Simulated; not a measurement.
# Meshes and cutoff for the phonons of Sr2C (model cell, started as antifluorite), part 2 of 2

How do the frequencies of Sr2C (model cell, started as antifluorite) move with q mesh, k mesh and cutoff?

DFT PBEsol, scalar-relativistic, plane waves, PAW.

So far, highest frequency on the path or at a solved wavevector (cm⁻¹): step 3 (response at finite wavevector) 331; step 4 (q mesh 2×2×2) 331; step 5 (q mesh 3×3×3) 338; step 10 (k-mesh 18×18×18, q mesh 2×2×2) 331; step 15 (cutoff 360 eV, q mesh 2×2×2) 331. The relaxed cell has a = 6.617 Å (conventional setting).

The structure was built from a prototype and need not be the compound's stable phase.

## 17. Cost and result by level (continued)

The runs together. The phonon density of states by wavenumber; read off at these points; values in 1/cm⁻¹/cell:

```csv
wavenumber (cm⁻¹),dispersion,q series (2),q series (3),cut series (4),cut series (5)
-38,0.00132,7.3e-4,0.00343,6.2e-4,7.6e-4
-22,0.00373,0.00166,0.00458,0.00166,0.00168
-8,0.00289,0.00165,0.00262,0.00161,0.00166
8,0.00328,0.00222,0.00342,0.00216,0.00223
22,0.00957,0.00702,0.00994,0.00698,0.00702
38,0.0317,0.0267,0.0295,0.0260,0.0268
52,0.0437,0.0447,0.0408,0.0452,0.0445
68,0.0351,0.0356,0.0350,0.0357,0.0356
82,0.0360,0.0371,0.0366,0.0371,0.0371
98,0.0533,0.0620,0.0550,0.0621,0.0621
112,0.0666,0.0675,0.0709,0.0651,0.0681
128,0.117,0.109,0.109,0.110,0.109
142,0.0223,0.0284,0.0234,0.0286,0.0284
152,0.0251,0.0319,0.0251,0.0320,0.0319
168,0.00895,0,0.0113,0,0
178,0.0608,0.0581,0.0462,0.0527,0.0597
182,0.0303,0.0513,0.0308,0.0530,0.0502
198,0.0256,0.0363,0.0289,0.0343,0.0366
202,0.0377,0.0471,0.0383,0.0507,0.0465
212,0.0191,0.0181,0.0183,0.0187,0.0180
228,0.0133,0.0131,0.0137,0.0133,0.0130
242,0.0115,0.0100,0.0116,0.0102,0.00999
258,0.0102,0.0043,0.00979,0.00456,0.00421
272,0.00513,0.00907,0.0052,0.00865,0.00929
288,0.0182,0.0232,0.0160,0.0231,0.0232
302,0.0311,0.0207,0.0249,0.0214,0.0203
318,0.00978,0.00642,0.0137,0.00665,0.00629
332,8.0e-5,2.0e-5,0.00293,3.0e-5,2.0e-5
```

The runs together, line C. The partial phonon density of states, C by wavenumber; read off at these points; values in 1/cm⁻¹/cell:

```csv
wavenumber (cm⁻¹),dispersion,q series (2),q series (3),cut series (4),cut series (5)
-10.0,0,0,0,0,0
0.0,1.0e-5,8.6e-6,1.6e-5,1.0e-5,8.9e-6
10.0,4.6e-5,4.0e-5,8.0e-5,3.8e-5,3.4e-5
20.0,2.4e-4,1.7e-4,3.2e-4,1.7e-4,1.7e-4
30.0,4.7e-4,4.1e-4,4.7e-4,4.0e-4,4.1e-4
40.0,8.4e-4,1.0e-3,8.0e-4,9.8e-4,0.00101
50.0,8.1e-4,8.9e-4,8.2e-4,8.9e-4,8.9e-4
60.0,5.5e-4,8.5e-4,5.7e-4,8.5e-4,8.6e-4
70.0,6.9e-4,8.6e-4,7.2e-4,8.4e-4,8.7e-4
80.0,8.4e-4,5.1e-4,7.9e-4,5.1e-4,5.0e-4
90.0,5.4e-4,5.0e-4,5.4e-4,5.0e-4,5.0e-4
100.0,8.4e-4,9.9e-4,0.00138,8.4e-4,0.00104
110.0,0.00401,0.00377,0.00457,0.00338,0.00386
120.0,0.00955,0.00879,0.00843,0.00827,0.00890
121.9,0.0104,0.00942,0.00892,0.00901,0.00950
130.0,0.00658,0.00658,0.00657,0.00686,0.00655
140.0,6.6e-4,6.1e-4,7.5e-4,6.5e-4,5.9e-4
150.0,5.1e-4,3.5e-4,5.2e-4,3.5e-4,3.5e-4
160.0,7.9e-4,1.3e-4,0.00114,1.3e-4,1.2e-4
170.0,0.0149,0.00549,0.0173,0.00464,0.00572
177.1,0.0372,0.0353,0.0309,0.0326,0.0359
180.0,0.0340,0.0431,0.0291,0.0413,0.0433
182.1,0.0284,0.0419,0.0267,0.0413,0.0418
190.0,0.0223,0.0331,0.0249,0.0328,0.0331
200.0,0.0296,0.0371,0.0331,0.0366,0.0371
202.1,0.0316,0.0363,0.0329,0.0374,0.0362
210.0,0.0228,0.0206,0.0188,0.0226,0.0201
220.0,0.0130,0.0168,0.0150,0.0166,0.0170
230.0,0.0151,0.0109,0.0144,0.0109,0.0110
240.0,0.00951,0.00967,0.0110,0.0102,0.00945
250.0,0.0113,0.00872,0.0103,0.00881,0.00872
260.0,0.00861,0.00484,0.00912,0.00506,0.00479
270.0,0.00793,0.00700,0.00714,0.00699,0.00703
280.0,0.00694,0.0165,0.00699,0.0164,0.0166
290.0,0.0196,0.0231,0.0163,0.0232,0.0232
297.3,0.0276,0.0269,0.0212,0.0268,0.0269
300.0,0.0273,0.0232,0.0217,0.0239,0.0230
304.9,0.0271,0.0175,0.0249,0.0177,0.0174
310.0,0.0183,0.0126,0.0226,0.0132,0.0125
320.0,0.00853,0.00548,0.0120,0.00577,0.00541
330.0,0.00223,0.00115,0.00436,0.00127,0.00112
340.0,0,3.8e-7,5.2e-4,1.2e-6,0
350.0,0,0,0,0,-
```

## 18. Summary of results

```json
{
  "highest optical mode at the zone centre (no LO-TO term), k-mesh 4×4×4": "216 cm⁻¹",
  "highest optical mode at the zone centre (no LO-TO term), k-mesh 6×6×6": "206 cm⁻¹",
  "highest optical mode at the zone centre (no LO-TO term), k-mesh 8×8×8": "202 cm⁻¹",
  "highest optical mode at the zone centre (no LO-TO term), k-mesh 12×12×12": "203 cm⁻¹",
  "highest optical mode at the zone centre (no LO-TO term), k-mesh 18×18×18": "203 cm⁻¹",
  "highest optical mode at the zone centre (no LO-TO term), cutoff 170 eV": "149 cm⁻¹",
  "highest optical mode at the zone centre (no LO-TO term), cutoff 230 eV": "229 cm⁻¹",
  "highest optical mode at the zone centre (no LO-TO term), cutoff 290 eV": "190 cm⁻¹",
  "highest optical mode at the zone centre (no LO-TO term), cutoff 360 eV": "204 cm⁻¹",
  "highest optical mode at the zone centre (no LO-TO term), cutoff 550 eV": "203 cm⁻¹"
}
```

In words: The base run has imaginary modes (down to 39i cm⁻¹), and the series also tests whether they stay. Over the whole q mesh series, coarse runs included, the lowest frequency on the path runs from -44.0 to -39.5 cm⁻¹; the two finest runs still differ by up to 4.6 cm⁻¹, so convergence is not shown. Over the whole k mesh series, coarse runs included, the lowest mode on the q mesh (acoustic modes at Γ apart) runs from -40.0 to -33.5 cm⁻¹; from 8×8×8 on all solved modes stay within 3.0 cm⁻¹ of the finest run (18×18×18), against a tolerance of 3.3. Over the whole cutoff series, coarse runs included, the lowest mode on the q mesh (acoustic modes at Γ apart) runs from -68.1 to -26.1 cm⁻¹; from 360 eV on all solved modes stay within 1.6 cm⁻¹ of the finest run (550 eV), against a tolerance of 3.3. All runs share the cell relaxed at the base settings, which is not exactly at rest under another k mesh or cutoff. With no gap, or one that is small against the smearing, the frequencies hang on the k mesh and the smearing, most of all near Kohn anomalies. The starting cell was built on a prototype and not taken from a measurement, so the phase need not exist. These are harmonic frequencies at zero temperature: anharmonic shifts, linewidths and thermal expansion are left out.

Wall times in the study that this comes from, which may hold more runs than are used here (DFPT phonons, PBEsol, Sr2C, 3 atoms, k-mesh 12×12×12), all on 8 threads of Arm Neoverse V1, shared host:

| cutoff | q-mesh | wall time |
| --- | --- | --- |
| 420 eV | 4×4×4 | 4.3 min |
| 420 eV | 2×2×2 | 39 s |
| 420 eV | 3×3×3 | 1.8 min |
| 360 eV | 2×2×2 | 28 s |
| 550 eV | 2×2×2 | 52 s |

[Logs are printed without paths, hosts, clocks, repeated set-up lines and the standing remarks that a program may print on its own settings, such as how far it seeks lower states.]

[Hosts, paths, dates, database ids (printed as entryN), source tags and the programs' standing remarks are cut or masked in the printed files.]
